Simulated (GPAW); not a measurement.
# HfTe2 (2H monolayer): G0W0 on several meshes in GPAW

Wanted: mesh dependence and cost of G0W0 for HfTe2 (2H monolayer).

Calculated with GPAW 26.7.0; LDA and many-body steps on it, plane waves.

## 1. Starting point

The cell holds 3 atoms: 1 Hf and 2 Te. Its edges and angles: a = 3.810 Å, b = 3.810 Å, c = 15.100 Å, α = 90.0°, β = 90.0°, γ = 120.0°. Vacuum lies along c.

Structure file:

```xyz
3
Lattice="3.8101 0.0000 0.0000 -1.9051 3.2997 0.0000 0.0000 0.0000 15.1000" Properties=species:S:1:pos:R:3
Hf    0.0000    2.1998    7.5500
Te    1.9051    1.0999    9.3732
Te    1.9051    1.0999    5.7268
```

The structure was relaxed with LDA. The runs that relaxed it are not among those shown. Spin-orbit coupling is left out unless a step names it.

## 2. Empty states on the mesh, 9×9×1 mesh, 318 bands

This step: GPAW 26.7.0; DFT, LDA, plane waves, PAW.

The sums over transitions need many empty states on a uniform mesh; this step solves for them.

run.py

```python
import json
import numpy as np
from gpaw.mpi import world
from gpaw import GPAW

calc = GPAW('gs.gpw').fixed_density(kpts={'size': (9, 9, 1), 'gamma': True},
    parallel={'domain': 1, 'band': 1},
    txt='nscf.txt')
calc.diagonalize_full_hamiltonian(nbands=318)
calc.write('full.gpw', mode='all')
res = {}
kpts = calc.get_ibz_k_points()
res['kpts'] = kpts
res['eigenvalues'] = [calc.get_eigenvalues(kpt=k) for k in range(len(kpts))]
res['n_electrons'] = calc.get_number_of_electrons()

if world.rank == 0:
    with open('result.json', 'w') as f:
        json.dump(res, f, default=lambda x: x.tolist())
```

Started as:

```sh
mpirun -n 4 gpaw python run.py
```

Numbers of over 12 decimals in the logs are rounded to 6 here.

The program printed:

```text
Diagonalizing LCAO Hamiltonian
Converting LCAO to pw mode
convergence criteria:
- Maximum integral of absolute [eigenst]ate change: 4e-08 eV^2 / valence electron
maximum number of iterations: 100

SCF iterations
|iter     |     time |      energy | eigst |  dens |
|iter:   1|  |             | +0.51 |       |
|iter:   2|  |             | -0.72 |       |
|iter:   3|  |             | -1.67 |       |
[...]
|iter:  11|  |             | -6.50 |       |
|iter:  12|  |             | -7.03 |       |
|iter:  13|  |             | -7.44c|       |
SCF steps: 13
  __  _  _
 | _ |_)|_||  |
 |__||  | ||/\| - 26.7.0

Input parameters:
  mode=PW(ecut=450.000000),
  convergence={'density': 1e-06, 'bands': -3},
  gpts=array([20, 20, 75]),
  kpts=MonkhorstPack(size=(9, 9, 1), gamma=True),
  maxiter=100,
  nbands=19,
  occupations=Occupations(name='fermi-dirac', width=0.001, fixmagmom=False),
  parallel={'domain': 1, 'band': 1},
  xc=XC(name='LDA')
Matrix size: 4153x4153
# Writing to full.gpw (mode='all')
  [... matrices ...]

timing:  # [seconds]
  Total: 202.334  # ━━━━━━━━━━━━━━━━━━━━━━━━━━━━━━━━━━━━━━━━━━━━━━━━━━━━━━━━━
```

It took 3.5 min on 4 MPI ranks of Arm Neoverse V1, shared host; peak memory 6.3 GiB.

Numbers from this step:

* gap: 0.1559 eV
* k of the valence top: 0, 0, 0
* k of the conduction bottom: 0.4444, 0, 0
* least direct gap: 0.5455 eV
* k points computed: 12
* lowest point of the top converged band, above the valence top: 76.9463 eV

On this mesh the gap is 0.156 eV.

## 3. 9×9×1

Now the one-shot GW correction: screening in the RPA, then the self-energy of the levels asked for.

This step: G0W0 on LDA, plane waves, PAW.

run.py

```python
import json
import numpy as np
from gpaw.mpi import world
from gpaw.response.g0w0 import G0W0

gw = G0W0('full.gpw',
    filename='gw',
    kpts=[0, 9],
    bands=(10, 14),
    ecut=48,
    nbands=143,
    truncation='2D',
    integrate_gamma='sphere',
    q0_correction=True,
    frequencies={'type': 'nonlinear', 'domega0': 0.15, 'omega2': 15.0},
    eta=0.1,
    nblocksmax=True)
gw.calculate()
res = {mode: {k: v for k, v in r.items() if k != 'sigma_eskwn'}
       for mode, r in gw.all_results.items()}

if world.rank == 0:
    with open('result.json', 'w') as f:
        json.dump(res, f, default=lambda x: x.tolist())
```

Started as:

```sh
mpirun -n 4 gpaw python run.py
```

The program printed:

```text
Using integrator: PointIntegrator
NonLinearFrequencyDescriptor(from 0.000 to 108.481 eV, 182 points)
Nonperiodic BCs:  [False False  True]
Using integrator: PointIntegrator
NonLinearFrequencyDescriptor(from 0.000 to 108.481 eV, 182 points)
Nonperiodic BCs:  [False False  True]
Applying analytical 2D correction to W:
    Evaluating Gamma point contribution to W on a 17x17x1 grid
  ___  _ _ _
 |   || | | |
 | | || | | |
 |__ ||_____|
 |___|

BZ k-points: Symmetries present (total): 12

  [... matrices ...]
81 k-points: 9 x 9 x 1 Monkhorst-Pack grid
12 k-points in the irreducible part of the Brillouin zone
       k-points in crystal coordinates                weights
   0:     0.00000000    0.00000000    0.00000000          1/81
   1:     0.11111111    0.00000000    0.00000000          6/81
   2:     0.22222222   -0.11111111    0.00000000          6/81
   3:     0.22222222    0.00000000    0.00000000          6/81
   4:     0.33333333   -0.11111111    0.00000000         12/81
   5:     0.33333333    0.00000000    0.00000000          6/81
   6:     0.33333333    0.33333333    0.00000000          2/81
   7:     0.44444444   -0.22222222    0.00000000          6/81
   8:     0.44444444   -0.11111111    0.00000000         12/81
   9:     0.44444444    0.00000000    0.00000000          6/81
          ...
  11:     0.44444444    0.44444444    0.00000000          6/81

Distributing spins, k-points and bands (1 x 2 x 4) over 1 process
Number of blocks: 4

Quasi particle states:
k-points (IBZ indices): [0, 9]
Band range: (10, 14)
  [... matrices ...]
Computational parameters:
Plane wave cut-off: 48 eV
Number of bands: 143
Coulomb cutoff: 2D
Broadening: 0.1 eV

fxc modes: GW
Kernel: RPA
Using full-frequency real axis integration
Summing all q:

Calculating screened Coulomb potential
2D Coulomb truncation
NonLinearFrequencyDescriptor(from 0.000 to 108.481 eV, 182 points)
Removing empty qpoint cache files...

Calculating chi0 body with:
    Ground state adapter containing:
    Number of spins: 1
    Number of kpoints: 81
    Number of irreducible kpoints: 12
    Number of completely occupied states: 12
    Number of partially occupied states: 12
    Occupied states memory: 5.4931640625 M / cpu

    Linear response parametrization:
    q_c: [0.0, 0.0, 0.0]
    Number of frequency points: 182
    Planewave cutoff: 48.0
    Number of bands: 143
    Number of planewaves: 149
    Broadening (eta): 0.1
    comm.size: 4
    kncomm.size: 1
    blockcomm.size: 4

    Memory estimate of potentially large arrays:
        chi0_wGG: 15.413597 M / cpu
Integrating chi0 body.

Symmetries of q_c:
    Direct symmetries (Uq -> q): 12
    Indirect symmetries (TUq -> q): 12
In total 24 allowed symmetries.

  [... matrices ...]
12 groups of equivalent kpoints. 85.185185% reduction.

Integral kind: spectral function
Integrating chi0 head and wings.

Symmetries of q_c:
    Direct symmetries (Uq -> q): 12
    Indirect symmetries (TUq -> q): 12
In total 24 allowed symmetries.

  [... matrices ...]
12 groups of equivalent kpoints. 85.185185% reduction.

Integral kind: spectral function wings

Calculating chi0 body with:
    Ground state adapter containing:
    Number of spins: 1
    Number of kpoints: 81
    Number of irreducible kpoints: 12
    Number of completely occupied states: 12
    Number of partially occupied states: 12
[... the further q-points ...]

Results:
f:      Occupation numbers
eps:     KS-eigenvalues [eV]
vxc:     KS vxc [eV]
exx:     Exact exchange [eV]
sigma:   Self-energies [eV]
dsigma:  Self-energy derivatives
Z:       Renormalization factors
qp:      QP-energies [eV]

k-point 0 (0): (0.000, 0.000, 0.000)                GW
band       f     eps     vxc     exx   sigma  dsigma       Z      qp
                                                                   GW
  10   1.000  -0.207 -16.022 -16.805   1.203  -0.506   0.664   0.072
  11   1.000  -0.207 -16.022 -16.805   1.203  -0.506   0.664   0.072
  12   0.000   1.073 -14.415  -9.268  -3.919  -0.700   0.588   1.796
  13   0.000   3.271 -16.175 -11.579  -3.200  -0.570   0.637   4.160

k-point 1 (9): (0.444, 0.000, 0.000)                GW
band       f     eps     vxc     exx   sigma  dsigma       Z      qp
                                                                   GW
  10   1.000  -0.933 -14.276 -16.063   1.826  -0.569   0.638  -0.909
  11   1.000  -0.597 -14.739 -15.877   1.325  -0.504   0.665  -0.472
  12   0.000  -0.051 -13.224  -9.248  -3.025  -0.545   0.647   0.564
  13   0.000   3.063 -17.844 -11.492  -4.711  -0.695   0.590   4.032
```

The job ended after 2.9 min (4 MPI ranks; peak memory 2.1 GiB; 11 min of CPU time).

This step gave:

| Item | Value |
| --- | --- |
| G0W0 gap on the points computed | 0.4922 eV |
| least direct G0W0 gap on the computed points | 1.036 eV |
| Z at the valence top | 0.6639 |
| Z at the conduction bottom | 0.6472 |
| starting gap on the mesh | 0.1559 eV |
| k of the valence top | 0, 0, 0 |
| k of the conduction bottom | 0.4444, 0, 0 |

The gap on the mesh goes from 0.16 eV to 0.49 eV, a correction of +0.34 eV.

## 4. Empty states on the mesh, 6×6×1 mesh, 153 bands

This step: DFT, LDA, plane waves, PAW.

run.py

```python
import json
import numpy as np
from gpaw.mpi import world
from gpaw import GPAW

calc = GPAW('gs.gpw').fixed_density(kpts={'size': (6, 6, 1), 'gamma': True},
    nbands=178,
    convergence={'bands': 153},
    txt='nscf.txt')
calc.write('full.gpw', mode='all')
res = {}
kpts = calc.get_ibz_k_points()
res['kpts'] = kpts
res['eigenvalues'] = [calc.get_eigenvalues(kpt=k) for k in range(len(kpts))]
res['n_electrons'] = calc.get_number_of_electrons()

if world.rank == 0:
    with open('result.json', 'w') as f:
        json.dump(res, f, default=lambda x: x.tolist())
```

Started as:

```sh
mpirun -n 4 gpaw python run.py
```

The program printed:

```text
Diagonalizing LCAO Hamiltonian
Converting LCAO to pw mode
convergence criteria:
- Maximum integral of absolute [eigenst]ate change: 4e-08 eV^2 / valence electron
maximum number of iterations: 100

SCF iterations
|iter     |     time |      energy | eigst |  dens |
|iter:   1|  |             | +4.19 |       |
|iter:   2|  |             | +2.97 |       |
|iter:   3|  |             | +1.87 |       |
[...]
|iter:  14|  |             | -6.97 |       |
|iter:  15|  |             | -7.26 |       |
|iter:  16|  |             | -7.75c|       |
SCF steps: 16
  __  _  _
 | _ |_)|_||  |
 |__||  | ||/\| - 26.7.0

Input parameters:
  mode=PW(ecut=450.000000),
  convergence={'bands': 153},
  gpts=array([20, 20, 75]),
  kpts=MonkhorstPack(size=(6, 6, 1), gamma=True),
  maxiter=100,
  nbands=178,
  occupations=Occupations(name='fermi-dirac', width=0.001, fixmagmom=False),
  parallel={},
  xc=XC(name='LDA')
# Writing to full.gpw (mode='all')
  [... matrices ...]

timing:  # [seconds]
  Total: 0.048  # ━━━━━━━━━━━━━━━━━━━━━━━━━━━━━━━━━━━━━━━━━━━━━━━━━━━━━━━━━━━
```

Elapsed: 49 s, on 4 MPI ranks; peak memory 0.99 GiB.

Numbers from this step:

| Quantity | Value |
| --- | --- |
| gap | 0.1738 eV |
| k of the valence top | 0, 0, 0 |
| k of the conduction bottom | 0.5, 0.5, 0 |
| least direct gap | 0.5528 eV |
| k points computed | 7 |
| lowest point of the top converged band, above the valence top | 45.07 eV |

On this mesh the gap is 0.174 eV.

## 5. 6×6×1

This step: G0W0 on LDA, plane waves, PAW.

run.py

```python
import json
import numpy as np
from gpaw.mpi import world
from gpaw.response.g0w0 import G0W0

gw = G0W0('full.gpw',
    filename='gw',
    kpts=[0, 6],
    bands=(10, 14),
    ecut=48,
    nbands=143,
    truncation='2D',
    integrate_gamma='sphere',
    q0_correction=True,
    frequencies={'type': 'nonlinear', 'domega0': 0.15, 'omega2': 15.0},
    eta=0.1,
    nblocksmax=True)
gw.calculate()
res = {mode: {k: v for k, v in r.items() if k != 'sigma_eskwn'}
       for mode, r in gw.all_results.items()}

if world.rank == 0:
    with open('result.json', 'w') as f:
        json.dump(res, f, default=lambda x: x.tolist())
```

Started as:

```sh
mpirun -n 4 gpaw python run.py
```

The program printed:

```text
Using integrator: PointIntegrator
NonLinearFrequencyDescriptor(from 0.000 to 108.481 eV, 182 points)
Nonperiodic BCs:  [False False  True]
Using integrator: PointIntegrator
NonLinearFrequencyDescriptor(from 0.000 to 108.481 eV, 182 points)
Nonperiodic BCs:  [False False  True]
Applying analytical 2D correction to W:
    Evaluating Gamma point contribution to W on a 25x25x1 grid
  ___  _ _ _
 |   || | | |
 | | || | | |
 |__ ||_____|
 |___|

BZ k-points: Symmetries present (total): 12

  [... matrices ...]
36 k-points: 6 x 6 x 1 Monkhorst-Pack grid + [1/12,1/12,0.000000]
7 k-points in the irreducible part of the Brillouin zone
       k-points in crystal coordinates                weights
   0:     0.00000000    0.00000000    0.00000000          1/36
   1:     0.16666667    0.00000000    0.00000000          6/36
   2:     0.33333333   -0.16666667    0.00000000          6/36
   3:     0.33333333    0.00000000    0.00000000          6/36
   4:     0.33333333    0.33333333    0.00000000          2/36
   5:     0.50000000    0.33333333    0.00000000         12/36
   6:     0.50000000    0.50000000    0.00000000          3/36

Distributing spins, k-points and bands (1 x 2 x 4) over 1 process
Number of blocks: 4

Quasi particle states:
k-points (IBZ indices): [0, 6]
Band range: (10, 14)
  [... matrices ...]
Computational parameters:
Plane wave cut-off: 48 eV
Number of bands: 143
Coulomb cutoff: 2D
Broadening: 0.1 eV

fxc modes: GW
Kernel: RPA
Using full-frequency real axis integration
Summing all q:

Calculating screened Coulomb potential
2D Coulomb truncation
NonLinearFrequencyDescriptor(from 0.000 to 108.481 eV, 182 points)
Removing empty qpoint cache files...

Calculating chi0 body with:
    Ground state adapter containing:
    Number of spins: 1
    Number of kpoints: 36
[...]
q_c: [1.3877787807814457e-17, 1.3877787807814457e-17, 0.0]
    Number of frequency points: 182
    Planewave cutoff: 48.0
    Number of bands: 143
    Number of planewaves: 149
    Broadening (eta): 0.1
    comm.size: 4
    kncomm.size: 1
    blockcomm.size: 4

    Memory estimate of potentially large arrays:
        chi0_wGG: 15.413597 M / cpu
Integrating chi0 body.

Symmetries of q_c:
    Direct symmetries (Uq -> q): 12
    Indirect symmetries (TUq -> q): 12
In total 24 allowed symmetries.

  [... matrices ...]
7 groups of equivalent kpoints. 80.555556% reduction.

Integral kind: spectral function
Integrating chi0 head and wings.

Symmetries of q_c:
    Direct symmetries (Uq -> q): 12
    Indirect symmetries (TUq -> q): 12
In total 24 allowed symmetries.

  [... matrices ...]
7 groups of equivalent kpoints. 80.555556% reduction.

Integral kind: spectral function wings

Calculating chi0 body with:
    Ground state adapter containing:
    Number of spins: 1
    Number of kpoints: 36
    Number of irreducible kpoints: 7
    Number of completely occupied states: 12
    Number of partially occupied states: 12
[... the further q-points ...]

Results:
f:      Occupation numbers
eps:     KS-eigenvalues [eV]
vxc:     KS vxc [eV]
exx:     Exact exchange [eV]
sigma:   Self-energies [eV]
dsigma:  Self-energy derivatives
Z:       Renormalization factors
qp:      QP-energies [eV]

k-point 0 (0): (0.000, 0.000, 0.000)                GW
band       f     eps     vxc     exx   sigma  dsigma       Z      qp
                                                                   GW
  10   1.000  -0.207 -16.022 -16.816   1.232  -0.517   0.659   0.082
  11   1.000  -0.207 -16.022 -16.816   1.232  -0.517   0.659   0.081
  12   0.000   1.073 -14.415  -9.236  -3.937  -0.701   0.588   1.804
[...]
k-point 1 (6): (0.500, 0.500, 0.000)                GW
band       f     eps     vxc     exx   sigma  dsigma       Z      qp
                                                                   GW
[...]
12   0.000  -0.034 -13.156  -9.125  -3.106  -0.558   0.642   0.560
  13   0.000   3.094 -18.003 -11.580  -4.782  -0.693   0.591   4.064
```

Run time: 54 s. Hardware: 4 MPI ranks; peak memory 1.5 GiB; 3.6 min of CPU time.

This step gave:

```
G0W0 gap on the points computed              : 0.4789 eV
least direct G0W0 gap on the computed points : 1.023 eV
Z at the valence top                         : 0.6593
Z at the conduction bottom                   : 0.6418
starting gap on the mesh                     : 0.1738 eV
k of the valence top                         : 0, 0, 0
k of the conduction bottom                   : 0.5, 0.5, 0
```

Against G0W0 in GPAW (9×9×1 mesh, 143 bands, screening to 48 eV, full frequency, Hilbert transform), the gap moves by −0.013 eV.

## 6. The runs together

Times are wall times on 4 MPI ranks of Arm Neoverse V1, shared host, good to a factor of about two.

| run | mesh | bands | screening cutoff (eV) | DFT gap (eV) | gap on the mesh (eV) | direct (eV) | time |
| --- | --- | --- | --- | --- | --- | --- | --- |
| 9×9×1 | 9×9×1 | 143 | 48 | 0.156 | 0.492 | 1.036 | 2.9 min |
| 6×6×1 | 6×6×1 | 143 | 48 | 0.174 | 0.479 | 1.023 | 54 s |

## 7. What came out

| Item | Value |
| --- | --- |
| 9×9×1 | 0.492 eV |
| 6×6×1 | 0.479 eV |
| known limits | not at the basis limit; model gap, bands may invert with spin-orbit coupling; no spin-orbit coupling |

**Reading.** 6×6×1: −0.013 eV against 9×9×1, +0.018 eV of it in the start. Bands and cutoff are finite, so the gap is not at the basis limit. The miss can reach some tenths of an eV and take either sign; the mesh is an error of its own. These stock PAW sets were not made for GW; the filled d or f shell of Hf and Te lies in the frozen core, which bears on start and correction. In the G0W0 runs levels were corrected at 2 k points alone, so a gap called «on the mesh» is the least over those, and an edge elsewhere would be missed. With atoms this heavy and so narrow a gap, spin-orbit coupling can invert the bands. These scalar-relativistic gaps are then model values, not to be set against experiment, and a spin-orbit change taken from DFT can't simply be added.

[Paths, hosts, dates, memory and timing lines, banners, echoed tables and standing remarks are left out of the program output.]

[Logs are printed without paths, hosts, clocks, repeated set-up lines and the standing remarks that a program may print on its own settings, such as how far it seeks lower states.]

[Runs of the session that timed out or met a known fault of the program may be left out.]

[Hosts, paths, dates, database ids (printed as entryN), source tags and the programs' standing remarks are cut or masked in the printed files.]
